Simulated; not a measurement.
BaTi3Ni: relaxing a made-up structure. It takes space group I4mm (No. 107, tetragonal). The conventional cell has a = 4.258 Å, b = 4.258 Å, c = 11.901 Å, α = 90.00°, β = 90.00°, γ = 90.00°. Nearest to Ba lie 8 Ti at 3.27 to 3.58 Å and 4 Ni at 3.35 Å. Ni has 5 Ti at 2.55 to 2.75 Å and 4 Ba at 3.35 Å nearest. Ti has 1 Ni at 2.75 Å and 4 Ti at 2.79 Å and 4 Ba at 3.27 Å nearest. Ti has 2 Ni at 2.55 Å and 6 Ti at 2.79 to 3.01 Å and 2 Ba at 3.58 Å nearest. Farther neighbours are not listed. The calculation used DFT, PBE, plane-wave PAW, default files, scalar-relativistic, ferromagnetic start, cell and ions relaxed at zero pressure, with cutoff 420 eV, 9×9×9 k-mesh, Fermi-Dirac occupations, smearing width 0.05 eV, collinear spin, starting moments 0 1 1 1 1 μB. The space group, relaxed is I4mm, the conventional cell is a = 4.258, b = 4.258, c = 11.901 Å; α = 90.0°, β = 90.0°, γ = 90.0° and the volume per atom is 21.57 Å³ (guess 19.27). The total moment is 0.00 μB in the cell of 5 atoms. It took 1 run, 5 min in all on 4 threads of Arm Neoverse V2, shared host (the runs of this entry). BaTi3Ni relaxes to I4mm with a = 4.258, b = 4.258 and c = 11.901 Å. The guessed volume was 11 % too small. The program's warnings: seeded moment not kept. Spin-orbit coupling is left out, which can matter for elements this heavy.

```
Ba Ni Ti
1.0
    -2.12885    2.12885    5.95068
     2.12885   -2.12885    5.95068
     2.12885    2.12885   -5.95068
Ba Ni Ti
1 1 3
Direct
  0.99623 0.99623 0.00000
  0.62049 0.62049 0.00000
  0.38947 0.38947 0.00000
  0.23841 0.73841 0.50000
  0.73841 0.23841 0.50000
```

BaTi3Ni, from a guessed structure to a relaxed one. Symmetry: I-4m2, No. 119, tetragonal system. Conventional cell: a = 4.470 Å, b = 4.470 Å, c = 11.561 Å, α = 90.00°, β = 90.00°, γ = 90.00°. Nearest to Ba lie 14 Ti at 3.63 to 4.00 Å and 4 Ni at 3.65 Å. Ni has 8 Ti at 2.49 to 3.16 Å and 4 Ba at 3.65 Å nearest. Ti has 4 Ti at 2.49 Å and 4 Ni at 3.16 Å and 4 Ba at 3.65 Å nearest. Nearest to Ti lie 2 Ni at 2.49 Å and 7 Ti at 2.49 to 3.86 Å and 5 Ba at 3.63 to 4.00 Å. Farther neighbours are not listed. The calculation used DFT, PBE, plane-wave PAW, default files, scalar-relativistic, ferromagnetic start, cell and ions relaxed at zero pressure, with cutoff 420 eV, 8×8×8 k-mesh, Fermi-Dirac occupations, smearing width 0.05 eV, collinear spin, starting moments 0 1 1 1 1 μB. The space group, relaxed is I-4m2. The conventional cell is a = 4.470, b = 4.470, c = 11.561 Å; α = 90.0°, β = 90.0°, γ = 90.0°. The volume per atom is 23.10 Å³ (guess 21.24). The total moment is 0.78 μB in the cell of 5 atoms. It took 1 run, 2.6 min in all on 4 threads of Arm Neoverse V2, shared host (the runs of this entry). BaTi3Ni relaxes to I-4m2 with a = 4.470, b = 4.470 and c = 11.561 Å. The guessed volume was 8 % too small. The run is spin-polarised, with a total moment of 0.78 μB a cell (absolute 0.87). The program's warnings: seeded moment not kept. Spin-orbit coupling is left out, which can matter for elements this heavy.

[Logs are printed without paths, hosts, clocks, repeated set-up lines and the standing remarks that a program may print on its own settings, such as how far it seeks lower states.]

[Hosts, paths, dates, database ids (printed as entryN), source tags and the programs' standing remarks are cut or masked in the printed files.]
